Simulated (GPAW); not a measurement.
# Sn K ELNES/XANES of Sn (Fd-3m) from DFT

Aim: the near-edge shape at the Sn K edge of Sn (Fd-3m), and what the core hole does to it.

Main program and level: GPAW 26.7.0; X-ray absorption from dipole matrix elements to empty bands, plane-wave PAW PBE.

The database entry behind the starting cell differs from later determinations by our own check (about 0.3 % short, nanocrystals), so it need not match the best structure at ambient conditions.

## Step 1: Starting point

It takes space group Fd-3m (No. 227, cubic). Conventional cell: a = 6.467 Å, b = 6.467 Å, c = 6.467 Å, α = 90.00°, β = 90.00°, γ = 90.00°. Nearest to Sn lie 4 Sn at 2.80 Å.

## Step 2: Ground state of the crystal

A plain self-consistent run shows whether there is a gap, which decides the set-up of the core-hole run.

File scf.py:

```python
import numpy as np
from ase import Atoms
from ase.parallel import parprint, paropen
from gpaw import GPAW, PW, FermiDirac, Mixer, MixerDif, setup_paths
from gpaw.test import gen
setup_paths.insert(0, '.')
gen('Sn', name='nch1s', xcname='PBE', corehole=(1, 0, 0), write_xml=True)
from gpaw.mpi import world
world.barrier()

atoms = Atoms('Sn2',
    cell=[[0, 3.2333428, 3.2333428],
     [3.2333428, 0, 3.2333428],
     [3.2333428, 3.2333428, 0]],
    scaled_positions=[[0.75, 0.75, 0.75],
     [0.5, 0.5, 0.5]],
    pbc=True)
atoms.calc = calc = GPAW(legacy_gpaw=True, mode=PW(430, force_complex_dtype=True), xc='PBE', setups={0: 'nch1s'},
    kpts={'size': (7, 7, 7), 'gamma': True}, occupations=FermiDirac(0.05),
    charge=0, mixer=Mixer(0.1, 5, 50), maxiter=150,
    convergence={'density': 0.0001, 'eigenstates': 1e-6}, txt='scf.txt')
energy = atoms.get_potential_energy() + calc.get_reference_energy()
ef = calc.get_fermi_level()
out = dict(energy=energy, fermi=ef, forces=atoms.get_forces().tolist())
parprint(f'all-electron energy {energy:.4f} eV, Fermi level {ef:.4f} eV')
ev = np.array([[calc.get_eigenvalues(k, s) for k in range(len(calc.get_ibz_k_points()))] for s in range(calc.get_number_of_spins())])
out['homo'], out['lumo'], out['counts'] = ev[ev < ef].max(), ev[ev > ef].min(), sorted(set((ev < ef).sum((0, 2)).tolist()))
out['filled'] = (ev[:, 0] < ef).sum(1).tolist()
import json
with paropen('out.json', 'w') as f:
    json.dump(out, f)
```

Run with:

```
$ OMP_NUM_THREADS=1 mpirun -n 4 gpaw python scf.py
```

Numbers of over 12 decimals in the logs are rounded to 6 here.

The program printed:

```text
Input parameters:
  convergence: {density: 0.0001,
                eigenstates: 1e-06}
  kpts: {gamma: True,
         size: (7, 7, 7)}
  maxiter: 150
  mixer: {backend: pulay,
          beta: 0.1,
          method: separate,
          nmaxold: 5,
          weight: 50}
  mode: {ecut: 430.0,
         force_complex_dtype: True,
         name: pw}
  occupations: {fixmagmom: False,
                name: fermi-dirac,
                width: 0.05}
  setups: {0: nch1s}
  xc: PBE

Initialize ...

[... PAW data sets ...]

Reference energy: -336021.388023  # eV

Spin-paired calculation

[... convergence settings ...]
Symmetries present (total): 24
  [... symmetry matrices ...]

343 k-points: 7 x 7 x 7 Monkhorst-Pack grid
20 k-points in the irreducible part of the Brillouin zone
       k-points in crystal coordinates                weights
   0:     0.00000000    0.00000000    0.00000000          1/343
   1:     0.14285714    0.14285714    0.00000000          6/343
   2:     0.14285714    0.14285714    0.14285714          8/343
   3:     0.28571429    0.14285714    0.14285714         12/343
   4:     0.28571429    0.28571429    0.00000000          6/343
   5:     0.28571429    0.28571429    0.14285714         24/343
   6:     0.28571429    0.28571429    0.28571429          8/343
   7:     0.42857143   -0.28571429   -0.28571429         12/343
   8:     0.42857143    0.28571429   -0.42857143         48/343
   9:     0.42857143    0.28571429   -0.28571429         24/343
          ...
  19:     0.42857143    0.42857143    0.42857143          8/343

Wave functions: Plane wave expansion
  Cutoff energy: 430.000 eV
  Number of coefficients (min, max): 1359, 1383
  Pulay-stress correction: 0.000000 eV/Ang^3 (de/decut=0.000000)
  Using FFTW library
  Wavefunction extrapolation:
    Improved wavefunction reuse through dual PAW basis

Occupation numbers: Fermi-Dirac:
  width: 0.0500  # eV

Eigensolver
   Davidson(niter=2)

Densities:
  Coarse grid: 24*24*24 grid
  Fine grid: 48*48*48 grid
  Total Charge: 0.000000

Density mixing:
  Method: separate
  Backend: pulay
  Linear mixing parameter: 0.1
  old densities: 5
  Width of damping distribution: 1.1
  Damping of long wavelength oscillations: 50

[... Hamiltonian set-up ...]
Number of atoms: 2
Number of atomic orbitals: 18
Number of bands in calculation: 18
Number of valence electrons: 28
Bands to converge: occupied

... initialized

Initializing position-dependent things.

Density initialized from atomic densities
Creating initial wave functions:
  18 bands from LCAO basis set

            Sn

       Sn

Atomic positions and initial magnetic moments

Positions:
   0 Sn     4.850014    4.850014    4.850014    ( 0.0000,  0.0000,  0.0000)
   1 Sn     3.233343    3.233343    3.233343    ( 0.0000,  0.0000,  0.0000)

Unit cell:
           periodic     x           y           z      points  spacing
  1. axis:    yes    0.000000    3.233343    3.233343    24     0.1556
  2. axis:    yes    3.233343    0.000000    3.233343    24     0.1556
  3. axis:    yes    3.233343    3.233343    0.000000    24     0.1556

  Lengths:   4.572637   4.572637   4.572637
  Angles:   60.000000  60.000000  60.000000

Effective grid spacing dv^(1/3) = 0.1697

iter:   1    -7.936398
iter:   2    -7.947199   -1.53  -1.46
iter:   3    -7.929197   -2.09  -1.49
iter:   4    -7.932218   -3.31  -2.41
iter:   5    -7.924795c  -3.78  -2.25
iter:   6    -7.924196c  -4.45  -2.47
iter:   7    -7.923990c  -5.00  -2.76
iter:   8    -7.923916c  -5.45  -3.03
iter:   9    -7.923920c  -6.10c -3.79
iter:  10    -7.923920c  -6.80c -4.45c

Converged after 10 iterations.

Dipole moment: (4.449059, 4.449059, 4.449059) |e|*Ang

Energy contributions relative to reference atoms: (reference = -336021.388023)

Kinetic:        +13.450351
Potential:      -12.340232
External:        +0.000000
XC:              -9.186758
Entropy (-ST):   -0.001738
Local:           +0.153589
SIC:             +0.000000
--------------------------
Free energy:     -7.924789
Extrapolated:    -7.923920

Showing only first 2 kpts
 Kpt  Band  Eigenvalues  Occupancy
  0    12      5.14239    0.28169
  0    13      5.14239    0.28169
  0    14      5.14239    0.28168
  0    15      7.22022    0.00000

  1    12      4.25901    2.00000
  1    13      4.25901    2.00000
  1    14      6.60168    0.00000
  1    15      6.88141    0.00000

Fermi level: 5.05197

No gap
No difference between direct/indirect transitions

Forces in eV/Ang:
  0 Sn   -0.00000    0.00000    0.00000
  1 Sn   -0.00000   -0.00000    0.00000
Scalar-relativistic atomic PBE calculation for Sn (Tin, Z=50)
Core hole in 1s state (1s occupation: 2.0)
750 radial gridpoints.
|------------------------------------------------|
|------------------------------------------------|
[... the atom generator's iteration count ...]

Energy contributions:
-------------------------
Kinetic:    +6440.854064
XC:          -164.725627
Potential: -12450.407636
-------------------------
Total:      -6174.279199

state      eigenvalue         ekin         rmax
-----------------------------------------------
1s^2.0 : -1064.982022  1355.934690        0.019
2s^2.0 :  -160.831038   281.784677        0.106
2p^6.0 :  -144.506317   267.129968        0.085
3s^2.0 :   -31.037448    80.267676        0.308
3p^6.0 :   -25.683406    74.419776        0.301
3d^10.0:   -17.399120    67.590768        0.251
4s^2.0 :    -4.917056    21.418916        0.746
4p^6.0 :    -3.297046    18.128568        0.788
4d^10.0:    -0.949780    11.976710        0.887
5s^2.0 :    -0.387254     2.728790        2.015
5p^2.0 :    -0.135833     1.419953        2.560
-----------------------------------------------
(units: Bohr and Hartree)

Generating PAW setup
Kinetic energy of the core from tauc = 6494.260234186384
Cutoffs:
rc(s)=2.270
rc(p)=2.400
rc(d)=2.240
rc(vbar)=2.250
rc(comp)=2.260
rc(nct)=2.400

Kinetic energy of the core states: 6312.789480
Charge: 0.0
Core electrons: 36.0
Valence electrons: 14.0
Pseudo-core charge: 0.322787
Shape function alpha=1.958
Pseudo-electron charge 6.788463
state    eigenvalue         norm
--------------------------------
5s(2) :    -0.387254     1.147469
*s    :     0.612746
5p(2) :    -0.135833     1.023022
*p    :     0.864167
4d(10):    -0.949780     0.212469
*d    :     0.050220
--------------------------------

Diagonalizing with gridspacing h=0.050

state   all-electron     PAW
-------------------------------
5s:      -0.387254    -0.387773
5p:      -0.135833    -0.136448
4d:      -0.949780    -0.950687
*f:                    0.064549
-------------------------------
all-electron energy -336029.3119 eV, Fermi level 5.0520 eV
```

Elapsed: 4.6 s, on 4 MPI ranks of Intel Xeon 6975P-C (Granite Rapids), shared host; peak memory 0.19 GiB; 18 s of CPU time.

The mesh shows no gap, so the system is treated as a metal and the core electron is put at the Fermi level (neutral cell).

## Step 3: Spectrum without a core hole, Sn atom 1

This cheap baseline ignores the attraction of the hole: it shows the absorber's empty states as they are in the ground state. The data set with a hole of occupation 0 only carries the core orbital.

The absorber has 4 Sn at 2.80 Å (tetrahedral, site symmetry -43m).

File xas.py:

```python
import numpy as np
from ase import Atoms
from ase.parallel import parprint, paropen
from gpaw import GPAW, PW, FermiDirac, Mixer, MixerDif, setup_paths
from gpaw.test import gen
setup_paths.insert(0, '.')
gen('Sn', name='nch1s', xcname='PBE', corehole=(1, 0, 0), write_xml=True)
from gpaw.mpi import world
world.barrier()

atoms = Atoms('Sn2',
    cell=[[0, 3.2333428, 3.2333428],
     [3.2333428, 0, 3.2333428],
     [3.2333428, 3.2333428, 0]],
    scaled_positions=[[0.75, 0.75, 0.75],
     [0.5, 0.5, 0.5]],
    pbc=True)
atoms.calc = calc = GPAW(legacy_gpaw=True, mode=PW(430, force_complex_dtype=True), xc='PBE', setups={0: 'nch1s'},
    kpts={'size': (9, 9, 9), 'gamma': True}, occupations=FermiDirac(0.1),
    charge=0, mixer=Mixer(0.1, 5, 50), maxiter=150,
    convergence={'density': 0.0001, 'eigenstates': 1e-6}, txt='scf.txt')
energy = atoms.get_potential_energy() + calc.get_reference_energy()
ef = calc.get_fermi_level()
out = dict(energy=energy, fermi=ef, forces=atoms.get_forces().tolist())
parprint(f'all-electron energy {energy:.4f} eV, Fermi level {ef:.4f} eV')
ev = np.array([[calc.get_eigenvalues(k, s) for k in range(len(calc.get_ibz_k_points()))] for s in range(calc.get_number_of_spins())])
out['homo'], out['lumo'], out['counts'] = ev[ev < ef].max(), ev[ev > ef].min(), sorted(set((ev < ef).sum((0, 2)).tolist()))
out['filled'] = (ev[:, 0] < ef).sum(1).tolist()

from ase.units import Ha
from gpaw.xas import dipole_matrix_elements
nb = int(calc.get_number_of_electrons() / 2) + 43
top, nb = nb, nb + 8 + nb // 12
nscf = calc.fixed_density(kpts={'size': (7, 7, 7), 'gamma': True}, nbands=nb,
    convergence={'bands': top, 'eigenstates': 5e-3}, maxiter=60, txt='nscf.txt')
cell = atoms.cell.array
ops = [cell.T @ U.T @ np.linalg.inv(cell.T) for U in nscf.wfs.kd.symmetry.op_scc]
E = np.arange(-25, 34, 0.1)
fwhm = np.interp(E, [4, 25], [8.49, 8.49])
Y, X, zero, highest = 0, 0, 1e9, 1e9
for spin in range(nscf.get_number_of_spins()):
    wfs = nscf.wfs
    mine = wfs.bd.get_slice()  # this rank's bands
    A = dipole_matrix_elements(wfs.setups[0])
    eps = np.zeros((wfs.kd.nibzkpts, nb))
    d = np.zeros((3, A.shape[1], wfs.kd.nibzkpts, nb), complex)
    for kpt in wfs.kpt_u:
        if kpt.s == spin and 0 in kpt.P_ani:
            eps[kpt.k, mine] = kpt.eps_n * Ha
            d[:, :, kpt.k, mine] = (kpt.weight * wfs.nspins / 2) ** 0.5 * np.inner(A, kpt.P_ani[0])
    world.sum(eps)
    world.sum(d)
    T = np.einsum('amkn,bmkn->abkn', d, d.conj()).real
    T = sum(np.einsum('ai,ijkn,bj->abkn', R, T, R) for R in ops) / len(ops)
    empty = eps > ef
    zero, highest = min(zero, eps[empty].min()), min(highest, eps[:, top - 1].min())
    lines = [(eps, T, empty)] if spin == 0 else lines + [(eps, T, empty)]
for eps, T, empty in lines:
    f = np.einsum('aakn->akn', T).reshape(3, -1)
    x = eps.ravel() - zero
    w = np.interp(x, E, fwhm) / 2.35482
    g = np.exp(-0.5 * ((E[:, None] - x) / w) ** 2) / (w * (2 * np.pi) ** 0.5)
    Y = Y + (f * empty.ravel()) @ g.T
    X = X + (f * ~empty.ravel()) @ g.T
out.update(E=E.round(2).tolist(), xas=Y.tolist(), xes=X.tolist(), zero=zero, valid=highest - zero, nk=len(eps), nb=nb)
for i in range(0, len(E), 10):
    parprint(f'{E[i]:7.2f}', *(f'{v:10.3e}' for v in Y[:, i]))
import json
with paropen('out.json', 'w') as f:
    json.dump(out, f)
```

Run with:

```
$ OMP_NUM_THREADS=1 mpirun -n 4 gpaw python xas.py
```

The program printed:

```text
Input parameters:
  convergence: {density: 0.0001,
                eigenstates: 1e-06}
  kpts: {gamma: True,
         size: (9, 9, 9)}
  maxiter: 150
  mixer: {backend: pulay,
          beta: 0.1,
          method: separate,
          nmaxold: 5,
          weight: 50}
  mode: {ecut: 430.0,
         force_complex_dtype: True,
         name: pw}
  occupations: {fixmagmom: False,
                name: fermi-dirac,
[...]
*d    :     0.050220
--------------------------------

Diagonalizing with gridspacing h=0.050

state   all-electron     PAW
-------------------------------
5s:      -0.387254    -0.387773
5p:      -0.135833    -0.136448
4d:      -0.949780    -0.950687
*f:                    0.064549
-------------------------------
all-electron energy -336029.3254 eV, Fermi level 5.0770 eV
[...]
32.00  1.641e-08  1.641e-08  1.641e-08
  33.00  1.657e-08  1.657e-08  1.657e-08
[key lines of the parts left out:]
Converged after 10 iterations.
Dipole moment: (4.450376, 4.450376, 4.450376) |e|*Ang
Free energy:     -7.940618
Fermi level: 5.07702
```

Run time: 8 s. Hardware: 4 MPI ranks; peak memory 0.22 GiB.

The Sn K spectrum, Sn atom 1, no core hole (energy from the lowest empty level; intensity scaled to a mean of 1 over the first 20 eV):

```csv
E (eV),intensity
-2.00,0.29
-1.25,0.38
-0.50,0.48
0.25,0.59
1.00,0.71
1.75,0.82
2.50,0.92
3.25,1.01
4.00,1.09
4.75,1.15
5.50,1.19
6.25,1.21
7.00,1.21
7.75,1.20
8.50,1.18
9.25,1.15
10.00,1.11
10.75,1.07
11.50,1.03
12.25,0.99
13.00,0.95
13.75,0.93
14.50,0.91
15.25,0.90
16.00,0.90
16.75,0.91
17.50,0.92
18.25,0.93
19.00,0.94
19.75,0.94
20.50,0.94
21.25,0.94
22.00,0.94
22.75,0.94
23.50,0.94
24.25,0.94
25.00,0.94
25.75,0.95
26.50,0.95
27.25,0.96
28.00,0.96
28.75,0.97
29.50,0.98
30.25,0.98
31.00,0.99
```

Main maxima below 27 eV (height): 6.8 eV (1.21). A K edge sees empty p states on the absorber.

The same matrix elements for filled bands give the Sn K emission of Sn atom 1 (ground-state approximation; energy from the lowest empty level, largest value 1):

```
E (eV)  emission
-24.00      0.00
-23.25      0.00
-22.50      0.00
-21.75      0.00
-21.00      0.00
-20.25      0.00
-19.50      0.00
-18.75      0.00
-18.00      0.00
-17.25      0.00
-16.50      0.01
-15.75      0.01
-15.00      0.02
-14.25      0.02
-13.50      0.04
-12.75      0.05
-12.00      0.08
-11.25      0.11
-10.50      0.15
 -9.75      0.21
 -9.00      0.28
 -8.25      0.36
 -7.50      0.45
 -6.75      0.56
 -6.00      0.67
 -5.25      0.77
 -4.50      0.87
 -3.75      0.94
 -3.00      0.99
 -2.25      1.00
 -1.50      0.97
 -0.75      0.91
  0.00      0.82
  0.75      0.71
  1.50      0.59
  2.25      0.48
  3.00      0.37
```

Emission maxima: -2.4 eV (1.00).

## Step 4: Supercell without a hole, the energy reference

The photon energy needs a difference of total energies, so the cell and mesh of the coming hole run are first run without a hole.

scf.py: that of step 2 with these lines changed.

```diff
@@ -10,11 +10,17 @@
 
-atoms = Atoms('Sn2',
-    cell=[[0, 3.2333428, 3.2333428],
-     [3.2333428, 0, 3.2333428],
-     [3.2333428, 3.2333428, 0]],
-    scaled_positions=[[0.75, 0.75, 0.75],
-     [0.5, 0.5, 0.5]],
+atoms = Atoms('Sn8',
+    cell=[[0, -6.4666856, 0],
+     [-6.4666856, 0, 0],
+     [0, 0, -6.4666856]],
+    scaled_positions=[[0.25, 0.25, 0.25],
+     [0.75, 0.25, 0.75],
+     [0.25, 0.75, 0.75],
+     [0.75, 0.75, 0.25],
+     [0.5, 0.5, 0.5],
+     [0, 0.5, 0],
+     [0.5, 0, 0],
+     [0, 0, 0.5]],
     pbc=True)
 atoms.calc = calc = GPAW(legacy_gpaw=True, mode=PW(430, force_complex_dtype=True), xc='PBE', setups={0: 'nch1s'},
-    kpts={'size': (7, 7, 7), 'gamma': True}, occupations=FermiDirac(0.05),
+    kpts={'size': (4, 4, 4), 'gamma': True}, occupations=FermiDirac(0.1),
     charge=0, mixer=Mixer(0.1, 5, 50), maxiter=150,
```

Run with:

```
$ OMP_NUM_THREADS=1 mpirun -n 4 gpaw python scf.py
```

The program printed:

```text
Input parameters:
  convergence: {density: 0.0001,
                eigenstates: 1e-06}
  kpts: {gamma: True,
         size: (4, 4, 4)}
  maxiter: 150
  mixer: {backend: pulay,
          beta: 0.1,
          method: separate,
          nmaxold: 5,
          weight: 50}
  mode: {ecut: 430.0,
         force_complex_dtype: True,
         name: pw}
  occupations: {fixmagmom: False,
                name: fermi-dirac,
[...]
*s    :     0.612746
5p(2) :    -0.135833     1.023022
*p    :     0.864167
4d(10):    -0.949780     0.212469
*d    :     0.050220
--------------------------------

Diagonalizing with gridspacing h=0.050

state   all-electron     PAW
-------------------------------
5s:      -0.387254    -0.387773
5p:      -0.135833    -0.136448
4d:      -0.949780    -0.950687
*f:                    0.064549
-------------------------------
all-electron energy -1344117.2837 eV, Fermi level 5.0594 eV
[key lines of the parts left out:]
Converged after 10 iterations.
Dipole moment: (-0.000001, -0.000001, -0.000001) |e|*Ang
Free energy:    -31.749433
Fermi level: 5.05941
```

The job ended after 14 s (4 MPI ranks; peak memory 0.27 GiB; 56 s of CPU time).

Reference energy: -1344117.284 eV with the cores included.

(Continued in part 2 of 3.)

[Banner, clock and machine lines of the logs are left out without a mark of their own.]

[Logs are printed without paths, hosts, clocks, repeated set-up lines and the standing remarks that a program may print on its own settings, such as how far it seeks lower states.]

[Hosts, paths, dates, database ids (printed as entryN), source tags and the programs' standing remarks are cut or masked in the printed files.]

[Lists of maxima count a maximum above −3 eV only where it reaches 4 % of the highest in the window and stands out from its surroundings by 2 % of it (1.5 % where it reaches 55 %); shoulders and weaker maxima are passed over, and of the rest the first, up to two pre-edge ones and the few strongest are named.]
